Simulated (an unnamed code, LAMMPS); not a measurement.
# Relaxing ionic liquid ethylammonium formate on h-BN, from a frame at 300 K (169 atoms), part 2 of 3

Wanted: the relaxed structure of ionic liquid ethylammonium formate on h-BN, from a frame at 300 K (169 atoms) and its electronic structure.

unnamed code; Kohn-Sham DFT, LDA, PAW (set soft_2), plane waves.

The cell: 32 B, 39 N, 21 C, 63 H and 14 O. The network of contacts between molecules at the start is that of the classical potential that made the cell. The functional has no dispersion term. Sampling is at Γ alone, for a cell whose shortest periodic width is 9 Å.

So far. Step 3 (Single point at the start): Neighbours are counted within 1.27 Å (H-N), 1.34 Å (H-C), 1.82 Å (N-B), 1.79 Å (N-C), 1.85 Å (C-C), 1.68 Å (C-O).

## 4. Relaxation

With the cell held, the atoms are moved downhill towards a nearby minimum.

The input, input.yaml:

```yaml
crystal:
  lattice:
    - [10.0, 0.0, 0.0]
    - [0.0, 8.66025, 0.0]
    - [0.0, 0.0, 18.56523]
  atoms:
    [... the 169 atom lines of step 3 ...]
kpoints:
  mp_grid: { grid: [1, 1, 1] }
hamiltonian:
  xc: lda
scf:
  occupations: { method: fixed }
output:
  forces: true
relax:
  f_tol: 0.03
  max_steps: 200
```

On the command line:

```
$ dft run input.yaml --threads 4 --pin off --max-ram 8192MiB --backend cpu --events-out ev --progress --plain --runs-dir out
```

Numbers of over 12 decimals in the logs are rounded to 6 here.

Output:

```text
[...]
Crystal: 169 atoms, lattice volume = 1607.795 Å³
Basis set: ecut = 420 eV, 31431 PW (Γ)
Bands: 430, of which v1, the nominal top of the filled ones, is band 261 counted from 1 (260 counted from 0)
Symmetry: 1 space group operations
[...]
k-points: 1
[...]
SCF iter   1: F=—  HF=-33325.386140 eV  |F-HF|=—  |Δ(HF+E_count)|=         —  Δρ=9.45e-3  dr2=1.65e0  ethr=1.77e-3  ⟨swp⟩=6.0  Hψ=1375  notcnv=0  defer=166
[...]
SCF iter   3: F=—  HF=-33324.858357 eV  |F-HF|=—  |Δ(HF+E_count)|=   9.66e-2  Δρ=2.10e-3  dr2=1.04e-1  ethr=6.40e-5  ⟨swp⟩=4.0  Hψ=536  notcnv=0  defer=77
automatic band count: iteration 3 solves 340 bands in place of 430: the levels show a gap, and the empty bands left out lie too high to hold charge; the band table lists the bands solved (type scf.n_extra_bands for more)
SCF iter   4: F=—  HF=-33324.826930 eV  |F-HF|=—  |Δ(HF+E_count)|=   3.14e-2  Δρ=9.25e-4  dr2=2.04e-2  ethr=1.99e-5  ⟨swp⟩=3.0  Hψ=613  notcnv=0  defer=77
[...]
SCF iter   8: F=-33324.819706 eV  HF=-33324.819707 eV  |F-HF|=5.70e-7  |Δ(HF+E_count)|=   2.78e-6  Δρ=3.07e-5  dr2=1.49e-5  ethr=4.31e-9  ⟨swp⟩=3.0  Hψ=1313  notcnv=0
SCF 1 converged in 8 iterations: F = -33324.819706 eV  dr2 = 1.49e-5
[...]
relax step   1: F+E_penalty+E_count = -33324.81970630 eV  Δ(F+E_penalty+E_count) = +0.000e0 eV  max|allowed force component| = 3.468e0 eV/Å  Δτ_max = 0.0000 Å  (8 SCF iters, dr2 threshold 2.25e-5 eV, accepted)
[... from here on, the SCF cycles and remarks between the steps are left out ...]
relax step   2: F+E_penalty+E_count = -33327.10165973 eV  Δ(F+E_penalty+E_count) = -2.282e0 eV  max|allowed force component| = 2.510e0 eV/Å  Δτ_max = 0.1948 Å  (7 SCF iters, dr2 threshold 1.00e-4 eV, accepted)
relax step   3: F+E_penalty+E_count = -33328.42522118 eV  Δ(F+E_penalty+E_count) = -1.324e0 eV  max|allowed force component| = 1.572e0 eV/Å  Δτ_max = 0.2000 Å  (7 SCF iters, dr2 threshold 1.00e-4 eV, accepted)
relax step   4: F+E_penalty+E_count = -33329.11012254 eV  Δ(F+E_penalty+E_count) = -6.849e-1 eV  max|allowed force component| = 1.438e0 eV/Å  Δτ_max = 0.1958 Å  (7 SCF iters, dr2 threshold 1.00e-4 eV, accepted)
relax step   5: F+E_penalty+E_count = -33329.44533689 eV  Δ(F+E_penalty+E_count) = -3.352e-1 eV  max|allowed force component| = 8.835e-1 eV/Å  Δτ_max = 0.2000 Å  (7 SCF iters, dr2 threshold 1.00e-4 eV, accepted)
relax step   6: F+E_penalty+E_count = -33329.57382871 eV  Δ(F+E_penalty+E_count) = -1.285e-1 eV  max|allowed force component| = 6.748e-1 eV/Å  Δτ_max = 0.2000 Å  (6 SCF iters, dr2 threshold 1.00e-4 eV, accepted)
relax step   7: F+E_penalty+E_count = -33329.66827693 eV  Δ(F+E_penalty+E_count) = -9.445e-2 eV  max|allowed force component| = 1.162e0 eV/Å  Δτ_max = 0.1954 Å  (6 SCF iters, dr2 threshold 1.00e-4 eV, accepted)
relax step   8: F+E_penalty+E_count = -33329.59558487 eV  Δ(F+E_penalty+E_count) = +7.269e-2 eV  max|allowed force component| = 1.981e0 eV/Å  Δτ_max = 0.1944 Å  (6 SCF iters, dr2 threshold 1.00e-4 eV, rejected (line search))
relax step   9: F+E_penalty+E_count = -33329.74812026 eV  Δ(F+E_penalty+E_count) = -7.984e-2 eV  max|allowed force component| = 9.128e-1 eV/Å  Δτ_max = 0.0972 Å  (10 SCF iters, accepted)
relax step  10: F+E_penalty+E_count = -33329.81472369 eV  Δ(F+E_penalty+E_count) = -6.660e-2 eV  max|allowed force component| = 5.165e-1 eV/Å  Δτ_max = 0.0971 Å  (5 SCF iters, dr2 threshold 1.00e-4 eV, accepted)
relax step  11: F+E_penalty+E_count = -33329.85856013 eV  Δ(F+E_penalty+E_count) = -4.384e-2 eV  max|allowed force component| = 5.962e-1 eV/Å  Δτ_max = 0.1462 Å  (6 SCF iters, dr2 threshold 8.54e-5 eV, accepted)
relax step  12: F+E_penalty+E_count = -33329.95550950 eV  Δ(F+E_penalty+E_count) = -9.695e-2 eV  max|allowed force component| = 4.200e-1 eV/Å  Δτ_max = 0.2000 Å  (7 SCF iters, dr2 threshold 1.00e-4 eV, accepted)
relax step  13: F+E_penalty+E_count = -33330.01082657 eV  Δ(F+E_penalty+E_count) = -5.532e-2 eV  max|allowed force component| = 7.357e-1 eV/Å  Δτ_max = 0.1952 Å  (7 SCF iters, dr2 threshold 8.76e-5 eV, accepted)
relax step  14: F+E_penalty+E_count = -33330.04507041 eV  Δ(F+E_penalty+E_count) = -3.424e-2 eV  max|allowed force component| = 6.967e-1 eV/Å  Δτ_max = 0.1162 Å  (6 SCF iters, dr2 threshold 1.00e-4 eV, accepted)
relax step  15: F+E_penalty+E_count = -33330.06471222 eV  Δ(F+E_penalty+E_count) = -1.964e-2 eV  max|allowed force component| = 1.093e0 eV/Å  Δτ_max = 0.1421 Å  (7 SCF iters, dr2 threshold 1.00e-4 eV, accepted)
relax step  16: F+E_penalty+E_count = -33330.11016176 eV  Δ(F+E_penalty+E_count) = -4.545e-2 eV  max|allowed force component| = 8.939e-1 eV/Å  Δτ_max = 0.0666 Å  (5 SCF iters, dr2 threshold 1.00e-4 eV, accepted)
relax step  17: F+E_penalty+E_count = -33330.17706606 eV  Δ(F+E_penalty+E_count) = -6.690e-2 eV  max|allowed force component| = 7.395e-2 eV/Å  Δτ_max = 0.2000 Å  (6 SCF iters, dr2 threshold 1.00e-4 eV, accepted)
[...]
relax step  32: F+E_penalty+E_count = -33330.27966911 eV  Δ(F+E_penalty+E_count) = -3.044e-3 eV  max|allowed force component| = 7.432e-2 eV/Å  Δτ_max = 0.0446 Å  (5 SCF iters, dr2 threshold 6.52e-6 eV, accepted)
relax step  33: F+E_penalty+E_count = -33330.25307603 eV  Δ(F+E_penalty+E_count) = +2.659e-2 eV  max|allowed force component| = 2.206e-1 eV/Å  Δτ_max = 0.2000 Å  (9 SCF iters, dr2 threshold 2.31e-6 eV, rejected (line search))
relax step  34: F+E_penalty+E_count = -33330.28157517 eV  Δ(F+E_penalty+E_count) = -1.906e-3 eV  max|allowed force component| = 4.400e-2 eV/Å  Δτ_max = 0.0849 Å  (10 SCF iters, accepted)
relax step  35: F+E_penalty+E_count = -33330.28473063 eV  Δ(F+E_penalty+E_count) = -3.155e-3 eV  max|allowed force component| = 6.427e-2 eV/Å  Δτ_max = 0.0421 Å  (9 SCF iters, accepted)
relax step  36: F+E_penalty+E_count = -33330.28573285 eV  Δ(F+E_penalty+E_count) = -1.002e-3 eV  max|allowed force component| = 6.030e-2 eV/Å  Δτ_max = 0.0232 Å  (7 SCF iters, dr2 threshold 1.45e-6 eV, accepted)
relax step  37: F+E_penalty+E_count = -33330.28712291 eV  Δ(F+E_penalty+E_count) = -1.390e-3 eV  max|allowed force component| = 8.416e-2 eV/Å  Δτ_max = 0.0492 Å  (7 SCF iters, dr2 threshold 3.20e-6 eV, accepted)
relax step  38: F+E_penalty+E_count = -33330.28798695 eV  Δ(F+E_penalty+E_count) = -8.640e-4 eV  max|allowed force component| = 8.269e-2 eV/Å  Δτ_max = 0.0861 Å  (7 SCF iters, dr2 threshold 6.24e-6 eV, accepted)
relax step  39: F+E_penalty+E_count = -33330.28964079 eV  Δ(F+E_penalty+E_count) = -1.654e-3 eV  max|allowed force component| = 4.216e-2 eV/Å  Δτ_max = 0.0108 Å  (6 SCF iters, dr2 threshold 6.60e-6 eV, accepted)
relax step  40: F+E_penalty+E_count = -33330.28851935 eV  Δ(F+E_penalty+E_count) = +1.121e-3 eV  max|allowed force component| = 4.469e-2 eV/Å  Δτ_max = 0.0445 Å  (9 SCF iters, rejected (line search))
relax step  41: F+E_penalty+E_count = -33330.29072134 eV  Δ(F+E_penalty+E_count) = -1.081e-3 eV  max|allowed force component| = 3.570e-2 eV/Å  Δτ_max = 0.0215 Å  (9 SCF iters, accepted)
relax step  42: F+E_penalty+E_count = -33330.29159715 eV  Δ(F+E_penalty+E_count) = -8.758e-4 eV  max|allowed force component| = 3.395e-2 eV/Å  Δτ_max = 0.0360 Å  (9 SCF iters, accepted)
relax step  43: F+E_penalty+E_count = -33330.29255690 eV  Δ(F+E_penalty+E_count) = -9.598e-4 eV  max|allowed force component| = 3.447e-2 eV/Å  Δτ_max = 0.0415 Å  (9 SCF iters, accepted)
relax step  44: F+E_penalty+E_count = -33330.29341088 eV  Δ(F+E_penalty+E_count) = -8.540e-4 eV  max|allowed force component| = 4.482e-2 eV/Å  Δτ_max = 0.0383 Å  (8 SCF iters, dr2 threshold 1.07e-6 eV, accepted)
relax step  45: F+E_penalty+E_count = -33330.29268713 eV  Δ(F+E_penalty+E_count) = +7.237e-4 eV  max|allowed force component| = 1.133e-1 eV/Å  Δτ_max = 0.0704 Å  (8 SCF iters, dr2 threshold 2.01e-6 eV, rejected (line search))
relax step  46: F+E_penalty+E_count = -33330.29437784 eV  Δ(F+E_penalty+E_count) = -9.670e-4 eV  max|allowed force component| = 3.684e-2 eV/Å  Δτ_max = 0.0343 Å  (9 SCF iters, accepted)
relax step  47: F+E_penalty+E_count = -33330.28991178 eV  Δ(F+E_penalty+E_count) = +4.466e-3 eV  max|allowed force component| = 2.676e-1 eV/Å  Δτ_max = 0.0969 Å  (9 SCF iters, dr2 threshold 9.17e-7 eV, rejected (line search))
relax step  48: F+E_penalty+E_count = -33330.29514512 eV  Δ(F+E_penalty+E_count) = -7.673e-4 eV  max|allowed force component| = 7.390e-2 eV/Å  Δτ_max = 0.0474 Å  (10 SCF iters, accepted)
relax step  49: F+E_penalty+E_count = -33330.28730498 eV  Δ(F+E_penalty+E_count) = +7.840e-3 eV  max|allowed force component| = 3.200e-1 eV/Å  Δτ_max = 0.0479 Å  (6 SCF iters, dr2 threshold 3.69e-6 eV, rejected (line search))
relax step  50: F+E_penalty+E_count = -33330.29613128 eV  Δ(F+E_penalty+E_count) = -9.862e-4 eV  max|allowed force component| = 1.378e-2 eV/Å  Δτ_max = 0.0233 Å  (8 SCF iters, accepted)
relax step  51: F+E_penalty+E_count = -33330.29660639 eV  Δ(F+E_penalty+E_count) = -4.751e-4 eV  max|allowed force component| = 1.689e-2 eV/Å  Δτ_max = 0.0244 Å  (8 SCF iters, accepted)
relax step  52: F+E_penalty+E_count = -33330.29737694 eV  Δ(F+E_penalty+E_count) = -7.705e-4 eV  max|allowed force component| = 2.153e-2 eV/Å  Δτ_max = 0.0366 Å  (8 SCF iters, accepted)
relax step  53: F+E_penalty+E_count = -33330.29859669 eV  Δ(F+E_penalty+E_count) = -1.220e-3 eV  max|allowed force component| = 2.649e-2 eV/Å  Δτ_max = 0.0549 Å  (9 SCF iters, accepted)
SCF converged after 9 iterations
Free energy (F): -33330.298597 eV
[...]
Internal energy: -33330.298597 eV  (E = F + TS)
E sigma→0 (E₀):  -33330.298597 eV
Fermi energy:    1.150772 eV
[...]
--- Forces (eV/Å), atoms counted from 1 ---
  atom   1  B      0.00011905     0.00092339     0.00127720
  atom   2  N      0.00119843     0.00024278     0.00003358
  atom   3  B     -0.00004139     0.00159038     0.00047318
  atom   4  N      0.00051212     0.00036513    -0.00585604
  atom   5  B      0.00107409    -0.00053565     0.00224997
  atom   6  N     -0.00141854     0.00085196    -0.00075902
  atom   7  B      0.00107375    -0.00103148     0.00101986
  atom   8  N     -0.00034095     0.00157802    -0.00098129
  atom   9  B     -0.00143770    -0.00100461     0.00047055
  atom  10  N      0.00208690    -0.00166061    -0.00150869
  atom  11  B      0.00169509     0.00193742    -0.00116542
  atom  12  N     -0.00025752     0.00086274     0.00094317
  atom  13  B      0.00060832    -0.00077339     0.00065935
  atom  14  N      0.00013844     0.00354948     0.00061749
[...]
atom 168  O     -0.00384513     0.00527995     0.01037663
  atom 169  H     -0.00438733     0.00308353     0.00015081
  max |Σ_I F_I| component: 2.12e-4 eV/Å
--- Relaxed structure (53 steps of the walk, 45 accepted, 0 SCFs on fresh bases) ---
  F+E_penalty+E_count = -33330.29859669 eV   max|allowed force component| = 2.649e-2 eV/Å
  atoms:
    - { symbol: B, position: [0.0049108, 0.025280, 0.0037463] }
    - { symbol: N, position: [0.130013, 0.108288, 0.0039779] }
    - { symbol: B, position: [0.130020, 0.275301, 0.00387744] }
    - { symbol: N, position: [0.00497592, 0.358188, 0.0040256] }
[...]
- { symbol: H, position: [0.490673, 0.693561, 0.675929] }
```

Elapsed: 12 min, on 4 threads of Arm Neoverse V1, shared host; peak memory 1.8 GiB.

Relaxation path (22 of 53):

```csv
step,energy less that of the first step (eV),largest force component (eV/Å)
1,0.0000,3.4680
3,-3.6055,1.5717
6,-4.7541,0.6748
8,-4.7759,1.9813
11,-5.0389,0.5962
13,-5.1911,0.7357
16,-5.2905,0.8939
18,-5.3776,0.3410
21,-5.4173,0.1860
23,-5.4283,0.1219
26,-5.4458,0.2143
28,-5.4517,0.1666
31,-5.4569,0.1149
33,-5.4334,0.2206
36,-5.4660,0.0603
38,-5.4683,0.0827
41,-5.4710,0.0357
43,-5.4729,0.0345
46,-5.4747,0.0368
48,-5.4754,0.0739
51,-5.4769,0.0169
53,-5.4789,0.0265
```

Relaxation steps 8, 24, 29, 33, 40, 45, 47, 49 were tried and not accepted.

The atoms that moved most (Å):

```csv
atom,dx,dy,dz,length
H157,-0.918,-1.586,0.784,1.993
O154,-0.293,-1.090,1.111,1.584
H101,-0.283,-1.526,0.194,1.564
H103,0.145,-1.497,0.278,1.529
C155,-0.366,-1.316,0.541,1.469
O156,0.223,-1.422,-0.278,1.466
H169,-0.045,1.438,0.159,1.448
H165,0.265,0.713,-1.219,1.437
```

The relaxation changed the energy by -32.4 meV/atom, and atoms moved by 0.63 Å r.m.s., 2.0 Å at most.

## 5. Local order after relaxation

Bonds before and after, by the cutoffs listed below:

```csv
pair,bonds before,bonds after,mean before (Å),mean after (Å),spread before (Å),spread after (Å)
H-N,21,21,1.033,1.063,0.024,0.008
H-C,42,42,1.104,1.107,0.033,0.008
N-B,96,96,1.443,1.443,0.000,0.003
N-C,7,7,1.470,1.469,0.023,0.002
C-C,7,7,1.507,1.501,0.040,0.002
C-O,14,14,1.250,1.253,0.018,0.009
```

Density 1.48 g/cm³, 9.514 Å³ an atom.

Pair distribution functions g(r), in bins of 0.2 Å:

```csv
r (Å),total,H-H,H-N,H-B,H-C,H-O,N-N
1.00,0.94,0.00,4.75,0.00,1.25,0.00,0.00
1.20,1.78,0.00,0.00,0.00,14.90,0.00,0.00
1.40,2.35,0.00,0.00,0.00,0.00,0.00,0.00
1.60,0.37,0.47,0.00,0.00,0.00,3.99,0.00
1.80,0.72,4.67,0.00,0.00,0.00,1.22,0.00
2.00,0.45,0.00,0.67,0.00,1.81,2.66,0.00
2.20,0.56,0.26,0.17,0.00,4.23,0.60,0.00
2.40,1.14,2.94,0.00,0.00,0.64,0.87,5.10
2.60,1.51,2.73,0.19,0.23,1.50,0.86,7.80
2.80,1.09,1.07,0.75,0.28,1.00,1.57,0.00
3.00,0.57,1.84,0.32,0.28,1.18,1.53,0.00
3.20,0.63,0.98,0.41,0.19,0.90,2.96,0.00
3.40,0.89,0.86,0.54,0.19,1.46,1.93,1.12
3.60,1.10,1.28,0.56,0.39,1.23,2.02,2.17
3.80,1.33,1.59,0.49,0.42,1.27,1.40,0.00
4.00,0.83,1.23,0.65,0.29,1.29,1.13,0.11
4.20,0.93,1.43,0.40,0.40,1.61,1.23,1.48
4.40,1.35,1.09,0.69,0.46,1.25,1.46,5.24
4.60,0.82,1.35,0.72,0.54,1.30,1.51,0.40
4.80,0.72,1.31,0.54,0.44,1.49,1.26,0.15
5.00,1.58,1.27,0.64,0.46,1.19,1.40,6.71
5.20,1.07,1.27,0.68,0.51,1.17,1.56,0.09
5.40,0.89,1.27,0.63,0.51,1.18,1.32,0.14
5.60,0.78,1.29,0.78,0.67,1.29,1.46,0.22
5.80,0.91,1.32,0.69,0.52,1.29,1.12,0.17
6.00,0.98,1.11,0.80,0.51,1.35,1.13,1.59
6.20,1.13,1.21,0.75,0.68,1.14,0.93,1.08
6.40,0.78,1.33,0.83,0.64,1.25,0.96,0.25
```

Bonds by pair of elements; cutoffs follow the first minimum of g(r), held within bounds set by covalent radii, and pairs that aren't listed don't count as bonded:

```csv
pair A-B,cutoff (Å),bonds,mean length (Å),spread (Å),shortest (Å),B about A,A about B
H-N,1.27,21,1.06,0.008,1.04,0.333,0.538
H-C,1.34,42,1.11,0.008,1.10,0.667,2
N-B,1.82,96,1.44,0.003,1.44,2.46,3
N-C,1.79,7,1.47,0.002,1.47,0.179,0.333
C-C,1.85,7,1.50,0.002,1.50,0.667,0.667
C-O,1.68,14,1.25,0.009,1.24,0.667,1
```

How many atoms have how many bonded neighbours:

```csv
element,mean,1,3,4
B,3,0,32,0
C,3.67,0,7,14
H,1,63,0,0
N,3.18,0,32,7
O,1,14,0,0
```

Bond angles (no mean is given where the spread exceeds 20°):

```csv
angle,count,mean (°),spread (°)
B-N-B,96,120,0.2
N-B-N,96,120,0.2
C-C-H,35,111,0.8
H-C-H,28,108,0.9
C-N-H,21,110,1.7
```

Bond length by coordination (bonds to H left out):

```csv
element,coordination,atoms,mean bond length (Å)
C,3,7,1.25
C,4,14,1.49
N,3,32,1.44
N,4,7,1.47
```

Rings of the network by King's shortest-path rule, up to 12 atoms, one path for each pair of neighbours; H, halogens, alkali and alkaline-earth atoms are left out, and the last column divides by all other atoms, bonded or not:

```csv
ring size (atoms),rings,per network atom
6,32,0.302
```

With the cutoffs above, all B atoms have 3, 67 % of C atoms have 4, all H atoms have 1 and 82 % of N atoms have 3 bonded neighbours. The B-N-B angle averages 120° with a spread of 0.2°. All rings counted have 6 atoms.

(Part 2 of 3 ends here.)

[Logs are printed without paths, hosts, clocks, repeated set-up lines and the standing remarks that a program may print on its own settings, such as how far it seeks lower states.]

[Hosts, paths, dates, database ids (printed as entryN), source tags and the programs' standing remarks are cut or masked in the printed files.]
